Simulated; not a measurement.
## Electron–phonon scattering in ZrZnCu in the AlB2 type

How good a conductor is ZrZnCu in the AlB2 type when only phonons scatter, and how much computing does the answer need?

Program: an electronic-structure code. Level of theory: DFT PBEsol, scalar-relativistic, plane waves, PAW. Results are calculated unless marked as measured.

The structure was built from a prototype and need not be the compound's stable phase.

### Step 1. The structure

The structure is hexagonal, space group P-6m2 (No. 187). Conventional cell: a = 3.806 Å, b = 3.806 Å, c = 3.996 Å, α = 90.00°, β = 90.00°, γ = 120.00°. Nearest to Zr lie 6 Zn at 2.97 Å and 6 Cu at 2.97 Å. Nearest to Zn lie 3 Cu at 2.20 Å and 6 Zr at 2.97 Å. Nearest to Cu lie 3 Zn at 2.20 Å and 6 Zr at 2.97 Å. Farther neighbours are not listed.

### Step 2. Relaxing cell and atoms

The structure is brought to rest under this functional.

Input file input.yaml:

```yaml
crystal:
  lattice:
    - [3.80597, 0.0, 0.0]
    - [-1.90299, 3.29607, 0.0]
    - [0.0, 0.0, 3.99627]
  atoms:
    - { symbol: Zr, position: [0.0, 0.0, 0.0] }
    - { symbol: Zn, position: [0.33333333, 0.66666667, 0.5] }
    - { symbol: Cu, position: [0.66666667, 0.33333333, 0.5] }
kpoints:
  mp_grid: { grid: [9, 9, 8] }
hamiltonian:
  xc: pbesol
scf:
  occupations: { method: gaussian, width: 0.1 }
output:
  forces: true
  stress: true
  eigenvalues: true
relax:
  adjacent_minimum: "off"
  f_tol: 0.005
  max_steps: 80
  cell: { stress_tol: 0.05 }
```

Launch:

```
$ dft run input.yaml --threads 4 --pin off --max-ram 10240MiB --backend cpu --events-out ev --progress --plain --runs-dir out
```

Numbers of over 12 decimals in the logs are rounded to 6 here.

Output:

```text
Engine: dft, aarch64-unknown-linux-gnu
Pseudopotentials: kind: paw
Pseudopotential: Zr, paw, valence charge 12, recommended cutoff 420 eV (normal), Zr.paw
Pseudopotential: Zn, paw, valence charge 12, recommended cutoff 420 eV (normal), Zn.paw
Pseudopotential: Cu, paw, valence charge 19, recommended cutoff 420 eV (normal), Cu.paw
Functional definition: PBEsol
  exchange = pbesol_x
  correlation = pbesol_c
Crystal: 3 atoms, lattice volume = 50.132 Å³
Basis set: ecut = 420 eV, 985 PW (Γ), exchange–correlation on 54×54×54 points (8 copies of the dense FFT grid, shifted against one another)
Bands: 26, of which v1, the nominal top of the filled ones, is band 22 counted from 1 (21 counted from 0)
Symmetry: 12 space group operations
Space group: P-6m2 (ITA 187), of the structure as read, at distance tolerance 3.7e-5 Å
k-points: 60 of 648 (time reversal used)
Non-local potential: Zr, projectors of the file, l = 0: 3, l = 1: 2, l = 2: 2, l = 3: 2
Non-local potential: Zn, projectors of the file, l = 0: 2, l = 1: 2, l = 2: 3, l = 3: 1
Non-local potential: Cu, projectors of the file, l = 0: 3, l = 1: 2, l = 2: 3, l = 3: 1
PAW form: soft (Blöchl's): semilocal exchange-correlation on the pseudo side does not see the compensation charge
PAW frozen core: Zr, regenerated for the run's functional, and the local potential with it (the file was generated under x = pbe(κ = 0.804, μ = 0.219515), c = pbe(β = 0.066725))
PAW frozen core: Zn, regenerated for the run's functional, and the local potential with it (the file was generated under x = pbe(κ = 0.804, μ = 0.219515), c = pbe(β = 0.066725))
PAW frozen core: Cu, regenerated for the run's functional, and the local potential with it (the file was generated under x = pbe(κ = 0.804, μ = 0.219515), c = pbe(β = 0.066725))
PAW one-centre angular grid: Zr, 590 points (default); XC on 64 Gauss nodes
PAW one-centre angular grid: Zn, 590 points (default); XC on 64 Gauss nodes
PAW one-centre angular grid: Cu, 590 points (default); XC on 64 Gauss nodes
Initial density: superposition of atomic densities (neutral atoms: chi_scale 0, normalization atom), corrected by the library's trained network
Initial wavefunctions: pseudopotential atomic-orbital guess
Functional: x = pbesol(κ = 0.804, μ = 0.123457), c = pbesol(β = 0.046)
SCF iter   1: F=—  HF=-13998.095073 eV  |F-HF|=—  |Δ(HF+E_count)|=         —  Δρ=1.25e-2  dr2=5.24e-2  ethr=1.77e-3  ⟨swp⟩=5.1  Hψ=5924  notcnv=0
preconditioner: auto → Kerker (q_TF=auto, 2.659 Å⁻¹)  [metal: Δε(μ)=0.021 eV  Ē_g=11.053 eV  σ=0.100 eV  W_gap=0.12  n_scr=20 (ndim 8)  ℏωp=30.1 eV  f_vac=0.000  D(μ)=3.93/eV (n_scr^D=52)]
SCF iter   2: F=—  HF=-13998.087531 eV  |F-HF|=—  |Δ(HF+E_count)|=   7.54e-3  Δρ=1.82e-3  dr2=1.53e-3  ethr=1.22e-4  ⟨swp⟩=2.0  Hψ=2659  notcnv=0  defer=12
SCF iter   3: F=—  HF=-13998.086830 eV  |F-HF|=—  |Δ(HF+E_count)|=   7.01e-4  Δρ=1.63e-3  dr2=1.42e-3  ethr=3.55e-6  ⟨swp⟩=2.4  Hψ=2698  notcnv=0  defer=12
SCF iter   4: F=—  HF=-13998.086513 eV  |F-HF|=—  |Δ(HF+E_count)|=   3.17e-4  Δρ=3.20e-4  dr2=4.90e-5  ethr=3.29e-6  ⟨swp⟩=2.0  Hψ=2016  notcnv=0  defer=12
SCF iter   5: F=—  HF=-13998.086545 eV  |F-HF|=—  |Δ(HF+E_count)|=   3.15e-5  Δρ=3.95e-4  dr2=4.38e-5  ethr=1.14e-7  ⟨swp⟩=2.0  Hψ=2369  notcnv=0  defer=12
SCF iter   6: F=—  HF=-13998.086519 eV  |F-HF|=—  |Δ(HF+E_count)|=   2.51e-5  Δρ=4.67e-5  dr2=8.43e-7  ethr=1.02e-7  ⟨swp⟩=2.0  Hψ=2236  notcnv=0  defer=12
SCF iter   7: F=-13998.086520 eV  HF=-13998.086520 eV  |F-HF|=4.42e-8  |Δ(HF+E_count)|=   7.28e-7  Δρ=1.12e-5  dr2=7.84e-8  ethr=2.33e-10  ⟨swp⟩=5.9  Hψ=6837  notcnv=0
SCF 1 converged in 7 iterations: F = -13998.086520 eV  dr2 = 7.84e-8
  greatest PAW one-centre occupation: 1.000 electrons in one spin orbital (limit 2), on the Cu atom at site 2 (counted from 0), in its partial waves of l = 0
relax step   1: F+E_penalty+E_count = -13998.08652005 eV  Δ(F+E_penalty+E_count) = +0.000e0 eV  max|allowed force component| = 1.681e-16 eV/Å  Δτ_max = 0.0000 Å  P = +2.804 GPa  Ω = 50.132 Å³  (7 SCF iters, dr2 threshold 1.00e-7 eV, accepted)
Crystal: 3 atoms, lattice volume = 49.293 Å³
Basis set: ecut = 420 eV, 949 PW (Γ), exchange–correlation on 54×54×54 points (8 copies of the dense FFT grid, shifted against one another)
Initial density: handed on by an earlier stage of this run
Initial wavefunctions: those handed on with the density
iter 1 solved again at ethr=1.18e-4 eV; its pass at ethr=3.10e-3 eV (dr2=5.08e-2 eV) is discarded
SCF iter   1: F=—  HF=-13998.327817 eV  |F-HF|=—  |Δ(HF+E_count)|=         —  Δρ=1.04e-2  dr2=5.11e-2  ethr=1.18e-4  ⟨swp⟩=1.7  Hψ=9699  notcnv=0
preconditioner: auto → Kerker (q_TF=auto, 2.667 Å⁻¹)  [metal: Δε(μ)=0.006 eV  Ē_g=11.083 eV  σ=0.100 eV  W_gap=0.03  n_scr=20 (ndim 8)  ℏωp=30.4 eV  f_vac=0.000  D(μ)=4.53/eV (n_scr^D=58)]
SCF iter   2: F=—  HF=-13998.320267 eV  |F-HF|=—  |Δ(HF+E_count)|=   7.55e-3  Δρ=3.81e-3  dr2=1.01e-2  ethr=1.18e-4  ⟨swp⟩=2.1  Hψ=2150  notcnv=0
SCF iter   3: F=—  HF=-13998.317695 eV  |F-HF|=—  |Δ(HF+E_count)|=   2.57e-3  Δρ=2.60e-3  dr2=3.93e-3  ethr=2.34e-5  ⟨swp⟩=2.0  Hψ=2547  notcnv=0
SCF iter   4: F=—  HF=-13998.316847 eV  |F-HF|=—  |Δ(HF+E_count)|=   8.47e-4  Δρ=6.29e-4  dr2=1.42e-4  ethr=9.13e-6  ⟨swp⟩=2.0  Hψ=2354  notcnv=0
SCF iter   5: F=—  HF=-13998.316853 eV  |F-HF|=—  |Δ(HF+E_count)|=   5.48e-6  Δρ=4.83e-4  dr2=7.40e-5  ethr=3.29e-7  ⟨swp⟩=2.0  Hψ=2662  notcnv=0
SCF iter   6: F=—  HF=-13998.316829 eV  |F-HF|=—  |Δ(HF+E_count)|=   2.34e-5  Δρ=8.41e-5  dr2=3.09e-6  ethr=1.72e-7  ⟨swp⟩=2.2  Hψ=2415  notcnv=0
SCF iter   7: F=-13998.316830 eV  HF=-13998.316830 eV  |F-HF|=1.04e-9  |Δ(HF+E_count)|=   1.14e-6  Δρ=3.14e-5  dr2=2.69e-7  ethr=6.98e-10  ⟨swp⟩=5.5  Hψ=9414  notcnv=0
SCF 2 converged in 7 iterations: F = -13998.316830 eV  dr2 = 2.69e-7
relax step   2: F+E_penalty+E_count = -13998.31683049 eV  Δ(F+E_penalty+E_count) = -2.303e-1 eV  max|allowed force component| = 5.301e-17 eV/Å  Δτ_max = 0.0000 Å  P = +2.847 GPa  Ω = 49.293 Å³  energy of the carried Pulay correction = +2.787e-4 eV  (7 SCF iters, dr2 threshold 3.00e-7 eV, accepted)
Crystal: 3 atoms, lattice volume = 49.881 Å³
Basis set: ecut = 420 eV, 961 PW (Γ), exchange–correlation on 54×54×54 points (8 copies of the dense FFT grid, shifted against one another)
iter 1 solved again at ethr=9.09e-5 eV; its pass at ethr=3.10e-3 eV (dr2=3.91e-2 eV) is discarded
SCF iter   1: F=—  HF=-13998.604851 eV  |F-HF|=—  |Δ(HF+E_count)|=         —  Δρ=7.48e-3  dr2=3.97e-2  ethr=9.09e-5  ⟨swp⟩=1.9  Hψ=11294  notcnv=0
[...]
relax step   7: F+E_penalty+E_count = -13999.02212442 eV  Δ(F+E_penalty+E_count) = -1.670e-2 eV  max|allowed force component| = 1.758e-16 eV/Å  Δτ_max = 0.0000 Å  P = +0.192 GPa  Ω = 46.479 Å³  energy of the carried Pulay correction = +1.199e-3 eV  (6 SCF iters, dr2 threshold 3.00e-7 eV, accepted)
relax step   8: F+E_penalty+E_count = -13999.00732093 eV  Δ(F+E_penalty+E_count) = +1.480e-2 eV  max|allowed force component| = 4.549e-17 eV/Å  Δτ_max = 0.0000 Å  P = +0.778 GPa  Ω = 45.383 Å³  energy of the carried Pulay correction = +1.610e-3 eV  (7 SCF iters, dr2 threshold 3.00e-7 eV, rejected (line search))
relax step   9: F+E_penalty+E_count = -13999.02894483 eV  Δ(F+E_penalty+E_count) = -6.820e-3 eV  max|allowed force component| = 5.127e-17 eV/Å  Δτ_max = 0.0000 Å  P = -0.129 GPa  Ω = 46.315 Å³  energy of the carried Pulay correction = +1.252e-3 eV  (10 SCF iters, accepted)
relax step  10: F+E_penalty+E_count = -13999.02918360 eV  Δ(F+E_penalty+E_count) = -2.388e-4 eV  max|allowed force component| = 1.330e-16 eV/Å  Δτ_max = 0.0000 Å  P = +0.084 GPa  Ω = 46.179 Å³  energy of the carried Pulay correction = +1.306e-3 eV  (6 SCF iters, dr2 threshold 2.99e-7 eV, accepted)
relax step  11: F+E_penalty+E_count = -13999.02918354 eV  Δ(F+E_penalty+E_count) = +6.217e-8 eV  max|allowed force component| = 1.369e-16 eV/Å  Δτ_max = 0.0000 Å  P = +0.002 GPa  Ω = 46.219 Å³  energy of the carried Pulay correction = +1.290e-3 eV  (6 SCF iters, dr2 threshold 3.41e-8 eV, accepted)
relax step  12: F+E_penalty+E_count = -13999.05012608 eV  Δ(F+E_penalty+E_count) = -2.094e-2 eV  max|allowed force component| = 1.187e-16 eV/Å  Δτ_max = 0.0000 Å  P = +0.824 GPa  Ω = 46.219 Å³  stress off target by 1.25e0 GPa  SCF on the basis re-selected at this cell (its energy is not comparable with the rows above)  (7 SCF iters)
relax step  13: F+E_penalty+E_count = -13999.05250311 eV  Δ(F+E_penalty+E_count) = -2.377e-3 eV  max|allowed force component| = 2.082e-17 eV/Å  Δτ_max = 0.0000 Å  P = +0.239 GPa  Ω = 46.330 Å³  energy of the carried Pulay correction = -5.476e-5 eV  (6 SCF iters, dr2 threshold 3.00e-7 eV, accepted)
relax step  14: F+E_penalty+E_count = -13999.05290815 eV  Δ(F+E_penalty+E_count) = -4.050e-4 eV  max|allowed force component| = 9.098e-17 eV/Å  Δτ_max = 0.0000 Å  P = +0.005 GPa  Ω = 46.352 Å³  energy of the carried Pulay correction = -6.995e-5 eV  (6 SCF iters, dr2 threshold 3.00e-7 eV, accepted)
iter 1 solved again at ethr=5.65e-8 eV; its pass at ethr=3.10e-3 eV (dr2=2.43e-5 eV) is discarded
SCF iter   1: F=—  HF=-13999.052971 eV  |F-HF|=—  |Δ(HF+E_count)|=         —  Δρ=2.89e-4  dr2=8.20e-7  ethr=5.65e-8  ⟨swp⟩=3.0  Hψ=10129  notcnv=0
preconditioner: auto → none  [metal: Δε(μ)=0.039 eV  Ē_g=11.372 eV  σ=0.100 eV  W_gap=0.21  n_scr=8 (ndim 8)  ℏωp=31.3 eV  f_vac=0.000  D(μ)=2.31/eV (n_scr^D=26)]
SCF iter   2: F=—  HF=-13999.052969 eV  |F-HF|=—  |Δ(HF+E_count)|=   1.81e-6  Δρ=1.45e-4  dr2=2.04e-7  ethr=1.91e-9  ⟨swp⟩=1.0  Hψ=1561  notcnv=0
SCF iter   3: F=—  HF=-13999.052969 eV  |F-HF|=—  |Δ(HF+E_count)|=   3.83e-7  Δρ=9.54e-7  dr2=4.56e-10  ethr=4.75e-10  ⟨swp⟩=1.0  Hψ=1560  notcnv=0
iter 4 did not close the SCF: its close was put off for the readings that it lacked (scf_convergence_deferred on its scf_iter line)
SCF iter   4: F=-13999.052969 eV  HF=-13999.052969 eV  |F-HF|=2.36e-11  |Δ(HF+E_count)|=  1.60e-10  Δρ=3.67e-7  dr2=2.56e-11  ethr=1.06e-12  ⟨swp⟩=2.0  Hψ=2838  notcnv=0
iter 5 did not close the SCF: its close was put off for the readings that it lacked (scf_convergence_deferred on its scf_iter line)
SCF iter   5: F=-13999.052969 eV  HF=-13999.052969 eV  |F-HF|=9.09e-12  |Δ(HF+E_count)|=    0.00e0  Δρ=1.21e-7  dr2=3.99e-12  ethr=1.00e-12  ⟨swp⟩=1.0  Hψ=1560  notcnv=0
iter 6 did not close the SCF: its close was put off for the readings that it lacked (scf_convergence_deferred on its scf_iter line)
SCF iter   6: F=-13999.052969 eV  HF=-13999.052969 eV  |F-HF|=1.82e-12  |Δ(HF+E_count)|=  1.82e-12  Δρ=2.74e-8  dr2=2.21e-13  ethr=1.00e-12  ⟨swp⟩=1.0  Hψ=1560  notcnv=0
iter 7 did not close the SCF: its close was put off for the readings that it lacked (scf_convergence_deferred on its scf_iter line)
SCF iter   7: F=-13999.052969 eV  HF=-13999.052969 eV  |F-HF|=1.82e-12  |Δ(HF+E_count)|=  1.82e-12  Δρ=1.35e-8  dr2=4.19e-14  ethr=1.00e-12  ⟨swp⟩=1.0  Hψ=1560  notcnv=0
SCF iter   8: F=-13999.052969 eV  HF=-13999.052969 eV  |F-HF|=0.00e0  |Δ(HF+E_count)|=  3.64e-12  Δρ=3.86e-9  dr2=5.39e-15  ethr=1.00e-12  ⟨swp⟩=2.9  Hψ=4975  notcnv=0
SCF 15 converged in 8 iterations: F = -13999.052969 eV  dr2 = 5.39e-15
relax step  15: F+E_penalty+E_count = -13999.05296942 eV  Δ(F+E_penalty+E_count) = -6.126e-5 eV  max|allowed force component| = 8.442e-17 eV/Å  Δτ_max = 0.0000 Å  P = +0.005 GPa  Ω = 46.352 Å³  stress off target by 4.58e-2 GPa  SCF on the basis re-selected at this cell (its energy is not comparable with the rows above)  (8 SCF iters)
basis re-selected at this cell: Δ(F+E_penalty+E_count) = -6.126e-5 eV, ΔP = -0.001 GPa vs the last step (what re-selecting the basis moved, of the pressure what is left beyond the Pulay correction that the steps carried, after the strain that the cell walked since its last selection, with what the two solves' SCF thresholds leave and, on support functions, any second-order correction that the steps lacked; it is no m [...]
SCF converged after 8 iterations
Free energy (F): -13999.052969 eV
Harris-Foulkes:  -13999.052969 eV  (|F-HF|=0.00e0)
Internal energy: -13999.041416 eV  (E = F + TS)
E sigma→0 (E₀):  -13999.047192 eV
Entropy (-TS):   -0.011554 eV (-3.851 meV/atom)
Fermi energy:    14.817818 eV
--- Per-component energies (eV) ---
  E_band       = -391.063725
  E_kinetic    = 767.362277
  E_local      = -6821.487622  (includes V_loc(G=0)·N_el)
  E_nonlocal   = 1077.441544
  E_hartree    = 2928.962734
  E_xc         = -388.549828
  E_vxc        = -362.609715  (∫ρ·V_xc dr)
  E_paw        = -6307.322037  (= ΣΔE_a)
  E_vpaw       = -909.695598  (= ΣTr[D̂ρ^β])
  E_aug_tail   = -0.000080  (compensation charges beyond the density's cutoff)
  E_ewald      = -5256.617682
  E_core_change = 1.169278  (= ΣΔE_core)
  E_smearing   = -0.011554  (= −TS)
  E_closure    = 0.000000  (closes the sum)
  Σ components = -13999.052969   (vs F -13999.052969, Δ=0.00e0)
--- Forces (eV/Å), atoms counted from 1 ---
  atom   1  Zr    -0.00000000    -0.00000000     0.00000000
  atom   2  Zn     0.00000000    -0.00000000     0.00000000
  atom   3  Cu     0.00000000     0.00000000    -0.00000000
  max |Σ_I F_I| component: 7.98e-17 eV/Å
--- Stress (GPa, compression-positive) ---
        0.030076      -0.000000       0.000000
       -0.000000       0.030076       0.000000
        0.000000       0.000000      -0.045793
  P = ⅓ Tr σ = 0.0048 GPa (0.048 kbar)
--- Band table (eV; the first three rows and the last of 60) ---
  k-point 0: bands = [... 18 lower, 12.0216, 13.2537, 13.2537, 13.7491, 17.6240, 19.0817, 19.0817, 19.9883]
  k-point 1: bands = [... 18 lower, 11.8690, 13.6583, 13.6583, 14.3298, 17.5732, 17.5732, 17.7902, 21.6171]
  k-point 2: bands = [... 18 lower, 11.6132, 14.6344, 14.6344, 15.3905, 16.0997, 16.0997, 18.3169, 19.7822]
  k-point 59: bands = [... 18 lower, 11.8396, 13.1330, 13.9017, 14.4489, 15.9142, 18.1370, 19.1329, 19.2960]
--- Relaxed structure (13 steps of the walk, 12 accepted, 2 SCFs on fresh bases) ---
  F+E_penalty+E_count = -13999.05296942 eV   max|allowed force component| = 8.442e-17 eV/Å   (the final SCF, on the basis selected at the relaxed cell)
  cell:  # Å, volume = 46.3524 Å³
    - [4.339252, 3.29123345496848e-6, 1.0463469741359921e-17]
    - [-2.169629, 3.757901, -5.23174174374025e-18]
    - [1.0986641862454223e-17, 0, 2.842573]
  atoms:
    - { symbol: Zr, position: [0, 0, 0] }
    - { symbol: Zn, position: [0.333333, 0.666667, 0.5] }
    - { symbol: Cu, position: [0.666667, 0.333333, 0.5] }
```

It took 43 s on 4 threads of Arm Neoverse V1, shared host; peak memory 0.47 GiB.

Step by step:

```tsv
step	energy less that of the first step (eV)	largest force component (eV/Å)	pressure (GPa)	volume (Å³)
1	0.0000	0.0000	2.80	50.13
2	-0.2303	0.0000	2.85	49.29
3	-0.5067	0.0000	-1.18	49.88
4	-0.6729	0.0000	2.04	48.01
5	-0.8401	0.0000	0.02	47.82
6	-0.9189	0.0000	0.95	46.59
7	-0.9356	0.0000	0.19	46.48
8	-0.9208	0.0000	0.78	45.38
9	-0.9424	0.0000	-0.13	46.32
10	-0.9427	0.0000	0.08	46.18
11	-0.9427	0.0000	0.00	46.22
12*	-0.9636	0.0000	0.82	46.22
13	-0.9660	0.0000	0.24	46.33
14	-0.9664	0.0000	0.01	46.35
15*	-0.9664	0.0000	0.00	46.35
```

Relaxation steps marked * repeat the geometry before them on a plane-wave basis chosen anew for their cell, so energy and pressure can jump there. Relaxation step 8 was tried and not accepted.

Forces are held to the 12 operations that the run works with; a distortion that breaks them can't arise in this run.

```tsv
cell as run	before	after	change
a (Å)	3.806	4.339	+14.0 %
b (Å)	3.806	4.339	+14.0 %
c (Å)	3.996	2.843	-28.9 %
volume (Å³/atom)	16.71	15.45	-7.5 %
```

The relaxed structure:

```xyz
3
Lattice="4.3393 0.0000 0.0000 -2.1696 3.7579 0.0000 0.0000 0.0000 2.8426" Properties=species:S:1:pos:R:3 pbc="T T T"
Zr    0.0000    0.0000    0.0000
Zn    0.0000    2.5053    1.4213
Cu    2.1696    1.2526    1.4213
```

Numbers from this step:

| Quantity | Value |
| --- | --- |
| pressure | 0.004787 GPa |
| volume per atom | 15.45 Å³ |
| metallic on mesh | yes |
| gap on the k-mesh | 0 eV |

The largest force is now zero by symmetry and the largest stress component 0.046 GPa.

### Step 3. Tight relaxation

No force is left; the cell is relaxed once more with another smearing and tight thresholds.

Input file input.yaml:

```yaml
crystal:
  lattice:
    - [4.3392521731, 3.2912e-06, 0.0]
    - [-2.1696289368, 3.7579009697, 0.0]
    - [0.0, 0.0, 2.8425725504]
  atoms:
    - { symbol: Zr, position: [0.0, 0.0, 0.0] }
    - { symbol: Zn, position: [0.3333333333, 0.6666666667, 0.5] }
    - { symbol: Cu, position: [0.6666666667, 0.3333333333, 0.5] }
kpoints:
  mp_grid: { grid: [9, 9, 10] }
hamiltonian:
  xc: pbesol
scf:
  occupations: { method: methfessel_paxton, width: 0.2 }
output:
  forces: true
  stress: true
  eigenvalues: true
relax:
  adjacent_minimum: "off"
  f_tol: 0.001
  max_steps: 60
  cell: { stress_tol: 0.01 }
```

Output:

```text
[the first part of the log is left out]
  E_paw        = -6307.217811  (= ΣΔE_a)
  E_vpaw       = -909.500581  (= ΣTr[D̂ρ^β])
  E_aug_tail   = -0.000127  (compensation charges beyond the density's cutoff)
  E_ewald      = -5266.985601
  E_core_change = 1.169278  (= ΣΔE_core)
  E_smearing   = -0.000195  (= −TS)
  E_closure    = -0.000000  (closes the sum)
  Σ components = -13999.051066   (vs F -13999.051066, Δ=0.00e0)
[...]
--- Stress (GPa, compression-positive) ---
       -0.001781       0.000000       0.000000
        0.000000      -0.001781       0.000000
        0.000000       0.000000      -0.008362
  P = ⅓ Tr σ = -0.0040 GPa (-0.040 kbar)
--- Band table (eV; the first three rows and the last of 72) ---
[...]
--- Relaxed structure (4 steps of the walk, 4 accepted, 1 SCFs on fresh bases) ---
[...]
cell:  # Å, volume = 46.1158 Å³
    - [4.350150, 3.299458327686489e-6, 0.0]
    - [-2.175078, 3.767339, 0.0]
    - [0.0, 0.0, 2.813914]
  atoms:
    - { symbol: Zr, position: [0, 0, 0.0] }
    - { symbol: Zn, position: [0.333333, 0.666667, 0.5] }
    - { symbol: Cu, position: [0.666667, 0.333333, 0.5] }
```

The job ended after 13 s (4 threads; peak memory 0.48 GiB).

The steps of the relaxation:

```tsv
step	energy less that of the first step (eV)	largest force component (eV/Å)	pressure (GPa)	volume (Å³)
1	0.0000	0.0000	-0.36	46.35
2	-0.0013	0.0000	0.24	46.07
3	-0.0017	0.0000	0.05	46.09
4	-0.0017	0.0000	0.00	46.12
5	-0.0016	0.0000	0.00	46.12
```

The log counts 1 steps on a newly chosen plane-wave basis, not all of them marked here; energy and pressure can jump at such steps.

```tsv
conventional cell, symmetrised	before	after	change
a (Å)	4.339	4.350	+0.3 %
b (Å)	4.339	4.350	+0.3 %
c (Å)	2.843	2.814	-1.0 %
volume (Å³/atom)	15.45	15.37	-0.5 %
```

The relaxed structure:

```cif
data_structure
_symmetry_space_group_name_H-M 'P 1'
_symmetry_Int_Tables_number 1
_cell_length_a 4.3502
_cell_length_b 4.3502
_cell_length_c 2.8139
_cell_angle_alpha 90.000
_cell_angle_beta 90.000
_cell_angle_gamma 120.000
_cell_volume 46.12
loop_
_atom_site_label
_atom_site_type_symbol
_atom_site_fract_x
_atom_site_fract_y
_atom_site_fract_z
_atom_site_occupancy
Zr1 Zr 0.00000 0.00000 0.00000 1
Zn2 Zn 0.33333 0.66667 0.50000 1
Cu3 Cu 0.66667 0.33333 0.50000 1
```

This step gave:

```
pressure        : -0.003975 GPa
volume per atom : 15.37 Å³
```

The largest force is now zero by symmetry and the largest stress component 0.0084 GPa, small enough for phonons.

(Part 1 of 3 ends here.)

[Logs are printed without paths, hosts, clocks, repeated set-up lines and the standing remarks that a program may print on its own settings, such as how far it seeks lower states.]

[Hosts, paths, dates, database ids (printed as entryN), source tags and the programs' standing remarks are cut or masked in the printed files.]
